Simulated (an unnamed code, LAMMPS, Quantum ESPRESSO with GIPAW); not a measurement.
# Melt-quench, DFT and GIPAW on a model borate glass

Wanted: shifts and quadrupolar couplings for each kind of site, and the spectra that follow. The system is a borate glass of 35 atoms, B10Ca5O20.

### Step 1. Melt and quench

A glass has no crystal structure to start from, so one is made by melting and cooling.

5 B2O3 and 5 CaO are placed at random in a cube, melted at 2200 K and cooled at 20 K/ps under a pair potential with partial charges, then annealed from 600 K and put through a short minimisation. The parameters are a working set for making starting structures, not a validated force field for this composition.

Input file glass.data:

```
glass

35 atoms
3 atom types

0 7.4590 xlo xhi
0 7.4590 ylo yhi
0 7.4590 zlo zhi

Masses

1 10.810 # B
2 40.078 # Ca
3 15.999 # O

Atoms # charge

1 1 1.4175 4.6760 6.5985 1.0099
2 1 1.4175 0.3797 2.5182 6.7725
3 1 1.4175 4.3668 6.5375 4.9966
4 1 1.4175 4.0547 3.0479 3.0866
5 1 1.4175 0.1937 6.5445 3.4505
6 1 1.4175 0.8754 6.8731 5.3558
7 1 1.4175 2.3191 4.3071 4.3436
8 1 1.4175 5.5638 5.4939 6.3990
9 1 1.4175 6.7067 4.9263 1.0953
10 1 1.4175 2.2215 6.0831 2.0323
11 2 0.9450 3.6187 5.0341 2.2953
12 2 0.9450 2.5915 2.6576 6.6206
13 2 0.9450 0.5170 0.6937 7.4199
14 2 0.9450 5.0370 3.6668 0.1607
15 2 0.9450 0.8739 1.9787 4.9994
16 3 -0.9450 6.2579 1.8746 2.9967
17 3 -0.9450 6.6672 0.7383 5.4036
18 3 -0.9450 0.4627 4.3581 7.3652
19 3 -0.9450 7.3418 4.9143 2.7664
20 3 -0.9450 3.5907 0.9499 6.5010
21 3 -0.9450 1.0905 0.8072 3.3532
22 3 -0.9450 5.6526 0.9738 1.3655
23 3 -0.9450 1.4255 3.4337 2.3371
24 3 -0.9450 1.1033 3.7418 5.7273
[... 8 lines left out ...]
33 3 -0.9450 6.9775 4.4413 5.0677
34 3 -0.9450 2.2851 1.9672 1.7265
35 3 -0.9450 4.0006 3.1216 5.2482
```

Input file in.glass:

```
units metal
atom_style charge
boundary p p p
read_data glass.data
pair_style hybrid/overlay coul/dsf 0.25 8.0 buck 7.0 pedone 4.0
pair_coeff * * coul/dsf
pair_coeff 1 1 buck 484.4 0.35 0.0 # B-B
pair_coeff 1 1 pedone 0.0 1.0 1.0 20.0 # short-range wall
pair_coeff 1 2 pedone 0.0 1.0 1.0 20.0 # short-range wall
pair_coeff 1 3 buck 206941.81 0.124 35.0018 # B-O
pair_coeff 1 3 pedone 0.0 1.0 1.0 0.3 # short-range wall
pair_coeff 2 2 pedone 0.0 1.0 1.0 20.0 # short-range wall
pair_coeff 2 3 buck 155667.7 0.178 42.2597 # Ca-O
pair_coeff 2 3 pedone 0.0 1.0 1.0 0.3 # short-range wall
pair_coeff 3 3 buck 9022.79 0.265 85.0921 # O-O
pair_coeff 3 3 pedone 0.0 1.0 1.0 30.0 # short-range wall
neigh_modify every 1 delay 0 check yes one 4000
minimize 1e-6 1e-6 300 3000
reset_timestep 0
timestep 0.001
velocity all create 2200 133 mom yes rot yes
thermo_style custom step temp pe press vol density
thermo 5000
fix 1 all nvt temp 2200 2200 0.1
run 20000
unfix 1
timestep 0.002
thermo 3958
dump 1 all custom 9500 quench.dump id type xs ys zs
dump_modify 1 sort id
fix 2 all nvt temp 2200 300 0.1
run 47500
unfix 2
undump 1
thermo 2500
fix 3 all nvt temp 600 300 0.1
run 15000
unfix 3

minimize 1e-10 1e-8 2000 20000
write_dump all custom final.dump id type xs ys zs modify sort id
```

Started as:

```sh
$ lmp -in in.glass -log none -nocite
```

Numbers of over 12 decimals in the logs are rounded to 6 here.

The program printed:

```text
LAMMPS
  orthogonal box = (0 0 0) to (7.459 7.459 7.459)
  35 atoms
   Step          Temp          E_pair         E_mol          TotEng         Press
         0   0             -61.83016       0             -61.83016       984987.07
       176   0             -344.99878      0             -344.99878     -29347.437
Minimization stats:
  Stopping criterion = energy tolerance
  Energy initial, next-to-last, final =
     -61.830160  -344.998761529732  -344.998777766921
   Step          Temp          PotEng         Press          Volume        Density
         0   2200          -344.99878     -4462.1005      414.994        2.5147325
      5000   2679.2298     -335.1125       11340.323      414.994        2.5147325
     10000   2687.2411     -336.79677      18415.334      414.994        2.5147325
     15000   1693.3115     -334.22507     -42474.662      414.994        2.5147325
     20000   2809.3303     -339.48061      35342.409      414.994        2.5147325
   Step          Temp          PotEng         Press          Volume        Density
     20000   2809.3303     -339.48061      35342.409      414.994        2.5147325
     23748   2739.4837     -337.10969     -10042.248      414.994        2.5147325
     27706   1400.901      -336.29759      31882.451      414.994        2.5147325
     31664   1206.4151     -340.40927     -47709.367      414.994        2.5147325
     35622   1783.2997     -341.24681     -39310.124      414.994        2.5147325
     39580   1555.7832     -342.40045     -28221.002      414.994        2.5147325
     43538   1308.832      -342.87942      14325.133      414.994        2.5147325
     47496   1245.7483     -344.23048     -14549.471      414.994        2.5147325
     51454   689.7475      -344.02308     -23438.469      414.994        2.5147325
     55412   685.34598     -345.36647     -632.68568      414.994        2.5147325
     59370   745.75125     -345.85608     -37088.555      414.994        2.5147325
     63328   398.75717     -346.71831     -58218.178      414.994        2.5147325
     67286   254.07444     -347.28449     -47160.022      414.994        2.5147325
     67500   368.36261     -347.69412     -1662.0305      414.994        2.5147325
   Step          Temp          PotEng         Press          Volume        Density
     67500   368.36261     -347.69412     -1662.0305      414.994        2.5147325
     70000   569.74348     -346.66841     -28392.035      414.994        2.5147325
     72500   618.65503     -346.1151      -28611.126      414.994        2.5147325
     75000   400.35761     -346.99204     -49003.522      414.994        2.5147325
     77500   360.87309     -346.99841     -32392.424      414.994        2.5147325
     80000   375.5485      -347.41913     -15640.268      414.994        2.5147325
     82500   316.50768     -347.49937     -12192.18       414.994        2.5147325
   Step          Temp          PotEng         Press          Volume        Density
     82500   316.50768     -347.49937     -12192.18       414.994        2.5147325
     82537   316.50768     -348.99899     -44082.608      414.994        2.5147325
Minimization stats:
  Stopping criterion = linesearch alpha is zero
  Energy initial, next-to-last, final =
     -347.499371948893  -348.998989644396  -348.998989644396
```

### Step 2. Relaxation by DFT

NMR parameters follow bond lengths and angles closely, so the start is relaxed by DFT first. The cell keeps its cubic shape and may change its volume.

This step: DFT, PBE, plane-wave PAW, default files, scalar-relativistic, relaxation (unnamed code).

Input file input.yaml:

```yaml
crystal:
  lattice:
    - [7.459, 0.0, 0.0]
    - [0.0, 7.459, 0.0]
    - [0.0, 0.0, 7.459]
  atoms:
    - { symbol: B, position: [0.608129, 0.0088, 0.273745] }
    - { symbol: B, position: [0.187211, 0.441289, 0.797876] }
    - { symbol: B, position: [0.05118, 0.759875, 0.915452] }
    - { symbol: B, position: [0.512898, 0.449047, 0.287417] }
    - { symbol: B, position: [0.948542, 0.077697, 0.400765] }
    - { symbol: B, position: [0.845325, 0.017654, 0.753808] }
    - { symbol: B, position: [0.530796, 0.552218, 0.928911] }
    - { symbol: B, position: [0.515333, 0.939717, 0.911605] }
    - { symbol: B, position: [0.168323, 0.393797, 0.41392] }
    - { symbol: B, position: [0.065345, 0.739787, 0.288182] }
    - { symbol: Ca, position: [0.295768, 0.818379, 0.604178] }
    - { symbol: Ca, position: [0.837177, 0.356079, 0.113513] }
    - { symbol: Ca, position: [0.240096, 0.154693, 0.097468] }
    - { symbol: Ca, position: [0.886561, 0.422362, 0.61721] }
    - { symbol: Ca, position: [0.495948, 0.241441, 0.651513] }
    - { symbol: O, position: [0.527885, 0.984632, 0.10597] }
    - { symbol: O, position: [0.065933, 0.326055, 0.895597] }
    - { symbol: O, position: [0.202975, 0.38426, 0.607092] }
    - { symbol: O, position: [0.051041, 0.243455, 0.355302] }
    - { symbol: O, position: [0.969512, 0.912085, 0.845197] }
    - { symbol: O, position: [0.063864, 0.737654, 0.100845] }
    - { symbol: O, position: [0.364805, 0.453244, 0.878274] }
    - { symbol: O, position: [0.338523, 0.387581, 0.317101] }
    - { symbol: O, position: [0.516441, 0.743818, 0.882214] }
    - { symbol: O, position: [0.788668, 0.062209, 0.283286] }
    - { symbol: O, position: [0.080446, 0.574475, 0.377735] }
    - { symbol: O, position: [0.503485, 0.992953, 0.426692] }
    - { symbol: O, position: [0.647682, 0.409457, 0.408538] }
    - { symbol: O, position: [0.1079, 0.62691, 0.796602] }
    - { symbol: O, position: [0.351833, 0.015701, 0.83904] }
    - { symbol: O, position: [0.680777, 0.464294, 0.841857] }
    - { symbol: O, position: [0.889013, 0.091159, 0.587498] }
    - { symbol: O, position: [0.671065, 0.025592, 0.820611] }
    - { symbol: O, position: [0.056866, 0.907079, 0.375523] }
    - { symbol: O, position: [0.555596, 0.53292, 0.126659] }
  symmetry: { detect: false }
kpoints:
  mp_grid: { grid: [1, 1, 1] }
scf:
  occupations: { method: fermi_dirac, width: 0.05 }
hamiltonian:
  xc: pbe
output:
  forces: true
  stress: true
relax:
  f_tol: 0.04
  max_steps: 100
  escape_saddle: false
  cell: { stress_tol: 0.6, fix: [shape] }
```

Started as:

```sh
$ dft run input.yaml --threads 4 --pin off --max-ram 8192MiB --backend cpu --events-out ev --progress --plain --runs-dir out
```

The program printed:

```text
Engine: dft, aarch64-unknown-linux-gnu
Pseudopotentials: kind: paw
Pseudopotential: B, paw, valence charge 3, recommended cutoff 420 eV (normal), B.paw
Pseudopotential: Ca, paw, valence charge 10, recommended cutoff 420 eV (normal), Ca.paw
Pseudopotential: O, paw, valence charge 6, recommended cutoff 420 eV (normal), O.paw
Functional definition: PBE
  parameter kappa = 0.804
  parameter beta = 0.066725
  exchange = pbe_x(kappa = kappa, mu = beta*pi^2/3)
  correlation = pbe_c(beta = beta)
Crystal: 35 atoms, lattice volume = 414.994 Å³
Basis set: ecut = 420 eV, 8217 PW (Γ), exchange–correlation on 100×100×100 points (8 copies of the dense FFT grid, shifted against one another)
Bands: 135, of which v1, the nominal top of the filled ones, is band 100 counted from 1 (99 counted from 0)
Symmetry: 1 space group operations
k-points: 1
Non-local potential: B, projectors of the file, l = 0: 2, l = 1: 2, l = 2: 1
Non-local potential: Ca, projectors of the file, l = 0: 3, l = 1: 2, l = 2: 2
Non-local potential: O, projectors of the file, l = 0: 2, l = 1: 2, l = 2: 1
PAW form: soft (Blöchl's): semilocal exchange-correlation on the pseudo side does not see the compensation charge
PAW one-centre angular grid: B, 110 points (default); XC on 64 Gauss nodes
PAW one-centre angular grid: Ca, 110 points (default); XC on 64 Gauss nodes
PAW one-centre angular grid: O, 110 points (default); XC on 64 Gauss nodes
Initial density: superposition of atomic densities (neutral atoms: chi_scale 0, normalization atom), corrected by the library's trained network
Initial wavefunctions: pseudopotential atomic-orbital guess
Functional: x = pbe(κ = 0.804, μ = 0.219515), c = pbe(β = 0.066725)
SCF iter   1: F=—  HF=-22030.190962 eV  |F-HF|=—  |Δ(HF+E_count)|=         —  Δρ=4.00e-3  dr2=6.06e-2  ethr=1.77e-3  ⟨swp⟩=8.0  Hψ=673  notcnv=0  defer=22
preconditioner: auto → Resta (q_TF=auto, 2.416 Å⁻¹)  ε∞=3.4  [insulator: Δε(μ)=3.539 eV  Ē_g=16.081 eV  σ=0.050 eV  W_gap=1.00  n_scr=92 (ndim 8)  ℏωp=25.1 eV  f_vac=0.129  D(μ)=0.00/eV (n_scr^D=0)  ε∞_Penn≈3.4]
SCF iter   2: F=—  HF=-22030.193131 eV  |F-HF|=—  |Δ(HF+E_count)|=   2.17e-3  Δρ=2.04e-3  dr2=1.17e-2  ethr=3.03e-5  ⟨swp⟩=2.0  Hψ=229  notcnv=0  defer=25
SCF iter   3: F=—  HF=-22030.194309 eV  |F-HF|=—  |Δ(HF+E_count)|=   1.18e-3  Δρ=8.95e-4  dr2=3.53e-3  ethr=5.87e-6  ⟨swp⟩=2.0  Hψ=170  notcnv=0  defer=25
SCF iter   4: F=—  HF=-22030.194923 eV  |F-HF|=—  |Δ(HF+E_count)|=   6.14e-4  Δρ=2.63e-4  dr2=3.20e-4  ethr=1.77e-6  ⟨swp⟩=2.0  Hψ=161  notcnv=0  defer=25
SCF iter   5: F=—  HF=-22030.194965 eV  |F-HF|=—  |Δ(HF+E_count)|=   4.18e-5  Δρ=1.44e-4  dr2=8.40e-5  ethr=1.60e-7  ⟨swp⟩=2.0  Hψ=174  notcnv=0  defer=25
SCF iter   6: F=—  HF=-22030.194598 eV  |F-HF|=—  |Δ(HF+E_count)|=   3.68e-4  Δρ=4.06e-5  dr2=6.64e-6  ethr=4.20e-8  ⟨swp⟩=2.0  Hψ=187  notcnv=0  defer=25
SCF iter   7: F=—  HF=-22030.194603 eV  |F-HF|=—  |Δ(HF+E_count)|=   5.25e-6  Δρ=1.84e-5  dr2=1.28e-6  ethr=3.32e-9  ⟨swp⟩=2.0  Hψ=171  notcnv=0  defer=25
SCF iter   8: F=—  HF=-22030.194603 eV  |F-HF|=—  |Δ(HF+E_count)|=   3.27e-7  Δρ=7.55e-6  dr2=2.02e-7  ethr=6.40e-10  ⟨swp⟩=2.0  Hψ=201  notcnv=0  defer=25
SCF iter   9: F=-22030.194603 eV  HF=-22030.194603 eV  |F-HF|=1.16e-8  |Δ(HF+E_count)|=   9.73e-8  Δρ=2.45e-6  dr2=2.41e-8  ethr=5.00e-11  ⟨swp⟩=4.0  Hψ=386  notcnv=0
SCF 1 converged in 9 iterations: F = -22030.194603 eV  dr2 = 2.41e-8
[... from here on, the SCF cycles and remarks between the steps are left out, and one step in 2 is shown ...]
relax step   1: F+E_penalty+E_count = -22030.19460340 eV  Δ(F+E_penalty+E_count) = +0.000e0 eV  max|allowed force component| = 2.458e0 eV/Å  Δτ_max = 0.0000 Å  P = -5.529 GPa  Ω = 414.994 Å³  fix = [alpha, beta, gamma, b/a, c/a]  reactions: b/a -0.782, c/a -2.313 GPa; alpha -0.642, beta +0.185, gamma +0.898 GPa/rad  (9 SCF iters, accepted)
[...]
Internal energy: -22033.983465 eV  (E = F + TS)
E sigma→0 (E₀):  -22033.983465 eV
Fermi energy:    6.995244 eV
--- Per-component energies (eV) ---
  E_band       = -1182.553720
  E_kinetic    = 5421.566291
  E_local      = -12841.728612  (includes V_loc(G=0)·N_el)
  E_nonlocal   = 1396.006716
  E_hartree    = 4522.491698
  E_xc         = -2485.245254
  E_vxc        = -3122.617520  (∫ρ·V_xc dr)
  E_paw        = -8253.904034  (= ΣΔE_a)
  E_vpaw       = -1080.811797  (= ΣTr[D̂ρ^β])
  E_aug_tail   = 0.050658  (compensation charges beyond the density's cutoff)
  E_ewald      = -9793.220928
  E_smearing   = -0.000000  (= −TS)
  E_closure    = -0.000000  (closes the sum)
  Σ components = -22033.983465   (vs F -22033.983465, Δ=0.00e0)
--- Forces (eV/Å), atoms counted from 1 ---
  atom   1  B      0.00486832     0.00080176     0.00913273
  atom   2  B      0.00537348    -0.01309001     0.01186222
  atom   3  B      0.02458574     0.00620412     0.02686936
  atom   4  B      0.00159385    -0.02396288     0.02127744
  atom   5  B      0.01967548    -0.01066948    -0.00583969
  atom   6  B     -0.01733076     0.01221702    -0.00622800
  atom   7  B     -0.00580995     0.00510427     0.00327564
  atom   8  B     -0.00394615     0.00458968    -0.00865476
  atom   9  B      0.01444716    -0.01400368     0.00330276
  atom  10  B      0.00589942    -0.00936317     0.00564881
  atom  11  Ca     0.01046033    -0.02244986    -0.00365267
  atom  12  Ca     0.00292200    -0.00930171     0.00908009
  atom  13  Ca    -0.01401620     0.00649444    -0.01812382
  atom  14  Ca     0.00262843     0.00124900     0.00827971
[...]
atom  31  O     -0.00616778    -0.00334378    -0.00177375
  atom  32  O     -0.00463098    -0.00148936    -0.00490643
  atom  33  O     -0.01217906    -0.00109749     0.00073318
  atom  34  O     -0.02335075     0.00383239    -0.00825338
  atom  35  O     -0.00800987    -0.00440840    -0.01731334
  max |Σ_I F_I| component: 2.10e-5 eV/Å
--- Stress (GPa, compression-positive) ---
        1.790297      -3.096594       0.937781
       -3.096597      -1.862318      -0.000220
        0.937780      -0.000215      -0.865876
  P = ⅓ Tr σ = -0.3126 GPa (-3.126 kbar)
--- Relaxed structure (35 steps of the walk, 31 accepted, 1 SCFs on fresh bases) ---
  F+E_penalty+E_count = -22033.98346467 eV   max|allowed force component| = 2.687e-2 eV/Å   (the final SCF, on the basis selected at the relaxed cell)
  cell:  # Å, volume = 397.8557 Å³
    - [7.354873, 0, 0]
    - [0, 7.354873, 0]
    - [0, 0, 7.354873]
  atoms:
    - { symbol: B, position: [0.601470, -0.00899816, 0.296132] }
    - { symbol: B, position: [0.218245, 0.453492, 0.894395] }
    - { symbol: B, position: [0.044054, 0.776414, 0.914358] }
    - { symbol: B, position: [0.494422, 0.466204, 0.289647] }
    - { symbol: B, position: [0.922067, 0.073461, 0.414019] }
    - { symbol: B, position: [0.845117, 0.000815057, 0.749954] }
    - { symbol: B, position: [0.573124, 0.536099, 0.921586] }
    - { symbol: B, position: [0.544885, 0.912667, 0.932967] }
    - { symbol: B, position: [0.178695, 0.352042, 0.402590] }
    - { symbol: B, position: [-0.017037, 0.775120, 0.245689] }
    - { symbol: Ca, position: [0.370010, 0.734031, 0.622218] }
    - { symbol: Ca, position: [0.848827, 0.342762, 0.090405] }
    - { symbol: Ca, position: [0.259770, 0.099031, 0.098925] }
    - { symbol: Ca, position: [0.860894, 0.572668, 0.573896] }
    - { symbol: Ca, position: [0.538831, 0.218746, 0.666221] }
    - { symbol: O, position: [0.524635, 0.932333, 0.133615] }
    - { symbol: O, position: [0.112698, 0.315693, 0.944259] }
    - { symbol: O, position: [0.155777, 0.469790, 0.537096] }
    - { symbol: O, position: [0.060886, 0.208976, 0.347028] }
    - { symbol: O, position: [0.955730, 0.845012, 0.763506] }
    - { symbol: O, position: [0.037989, 0.863584, 0.080104] }
    - { symbol: O, position: [0.399912, 0.437913, 0.848976] }
    - { symbol: O, position: [0.333301, 0.355457, 0.283845] }
    - { symbol: O, position: [0.570819, 0.727749, 0.869581] }
    - { symbol: O, position: [0.764417, 0.094440, 0.287659] }
    - { symbol: O, position: [-0.067466, 0.603211, 0.251291] }
    - { symbol: O, position: [0.510250, 0.967238, 0.453733] }
    - { symbol: O, position: [0.565176, 0.507175, 0.455295] }
    - { symbol: O, position: [0.153577, 0.634085, 0.878627] }
    - { symbol: O, position: [0.391654, -0.00732206, 0.841104] }
    - { symbol: O, position: [0.721916, 0.446312, 0.834016] }
    - { symbol: O, position: [0.863360, 0.113384, 0.601774] }
    - { symbol: O, position: [0.715870, 0.037678, 0.876016] }
    - { symbol: O, position: [-0.00727431, 0.885759, 0.400182] }
    - { symbol: O, position: [0.576338, 0.505344, 0.126488] }
[key lines of the parts left out:]
SCF converged after 5 iterations
Free energy (F): -22033.983465 eV
```

Wall time 54 s (4 threads of Arm Neoverse V2, shared host); peak memory 0.49 GiB; 3.1 min of CPU time.

The steps of the relaxation (22 of 36):

```tsv
step	energy less that of the first step (eV)	largest force component (eV/Å)	pressure (GPa)	volume (Å³)
1	0.0000	2.4578	-5.53	414.99
3	-2.1745	0.5962	1.25	388.90
4	-2.3172	0.4540	0.60	388.84
6	-2.4549	0.2100	-0.10	389.07
8	-2.5190	0.1919	-0.04	387.59
9	-2.5376	0.2450	0.57	384.32
11	-2.5815	0.1910	0.17	385.84
13	-2.5970	0.1694	0.13	385.62
14	-2.6078	0.1109	0.05	385.59
16	-2.6128	0.4743	-0.57	385.22
18	-2.6633	0.4007	-0.07	385.00
19	-2.7026	0.6953	-0.20	385.05
21	-3.0420	0.4792	-0.52	393.83
23	-3.2603	0.4505	0.25	394.02
24	-3.3807	0.4723	-0.31	394.68
26	-3.6880	0.3417	-0.21	395.56
28	-3.7520	0.4588	-0.22	399.16
29	-3.7355	0.4774	0.62	393.25
31	-3.8376	0.1029	-0.06	397.48
33	-3.8492	0.0937	0.00	397.51
34	-3.8461	0.2791	-0.10	397.61
36*	-3.7889	0.0269	-0.31	397.86
```

Relaxation steps marked * repeat the geometry before them on a plane-wave basis chosen anew for their cell, so energy and pressure can jump there. Other such steps can lie between the rows shown. Relaxation steps 16, 29, 32, 34 were tried and not accepted.

```tsv
cell as run	before	after	change
a (Å)	7.459	7.355	-1.4 %
b (Å)	7.459	7.355	-1.4 %
c (Å)	7.459	7.355	-1.4 %
volume (Å³/atom)	11.86	11.37	-4.1 %
```

The atoms that moved most (Å, as changes of fractional coordinates times the final cell):

```tsv
atom	dx	dy	dz	length
O26	-1.088	0.211	-0.930	1.447
Ca14	-0.189	1.105	-0.319	1.166
O28	-0.607	0.719	0.344	1.002
O21	-0.190	0.926	-0.153	0.958
O18	-0.347	0.629	-0.515	0.884
Ca11	0.546	-0.620	0.133	0.837
O20	-0.101	-0.493	-0.601	0.784
B2	0.228	0.090	0.710	0.751
```

The relaxed structure:

```xyz
35
Lattice="7.3549 0.0000 0.0000 0.0000 7.3549 0.0000 0.0000 0.0000 7.3549" Properties=species:S:1:pos:R:3 pbc="T T T"
B     4.4237   -0.0662    2.1780
B     1.6052    3.3354    6.5782
B     0.3240    5.7104    6.7250
B     3.6364    3.4289    2.1303
B     6.7817    0.5403    3.0451
B     6.2157    0.0060    5.5158
B     4.2153    3.9429    6.7781
B     4.0076    6.7126    6.8619
B     1.3143    2.5892    2.9610
B    -0.1253    5.7009    1.8070
Ca    2.7214    5.3987    4.5763
Ca    6.2430    2.5210    0.6649
Ca    1.9106    0.7284    0.7276
Ca    6.3318    4.2119    4.2209
Ca    3.9630    1.6088    4.9000
O     3.8586    6.8572    0.9827
O     0.8289    2.3219    6.9449
O     1.1457    3.4552    3.9503
O     0.4478    1.5370    2.5523
O     7.0293    6.2150    5.6155
O     0.2794    6.3516    0.5892
O     2.9413    3.2208    6.2441
O     2.4514    2.6143    2.0876
O     4.1983    5.3525    6.3957
O     5.6222    0.6946    2.1157
O    -0.4962    4.4365    1.8482
O     3.7528    7.1139    3.3372
O     4.1568    3.7302    3.3486
O     1.1295    4.6636    6.4622
O     2.8806   -0.0539    6.1862
O     5.3096    3.2826    6.1341
O     6.3499    0.8339    4.4260
O     5.2651    0.2771    6.4430
O    -0.0535    6.5146    2.9433
O     4.2389    3.7167    0.9303
```

(Continued in part 2 of 3.)

[Banner, clock, file and message-heading lines were taken out of the pw.x and gipaw.x logs.]

[Logs are printed without paths, hosts, clocks, repeated set-up lines and the standing remarks that a program may print on its own settings, such as how far it seeks lower states.]

[Hosts, paths, dates, database ids (printed as entryN), source tags and the programs' standing remarks are cut or masked in the printed files.]

[Where a shifted k mesh is named, it is that of the shielding runs; field gradients and relaxations by the unnamed code can have run on the unshifted mesh.]

[This study's Quantum ESPRESSO runs used a patched development version (8.0dev).]
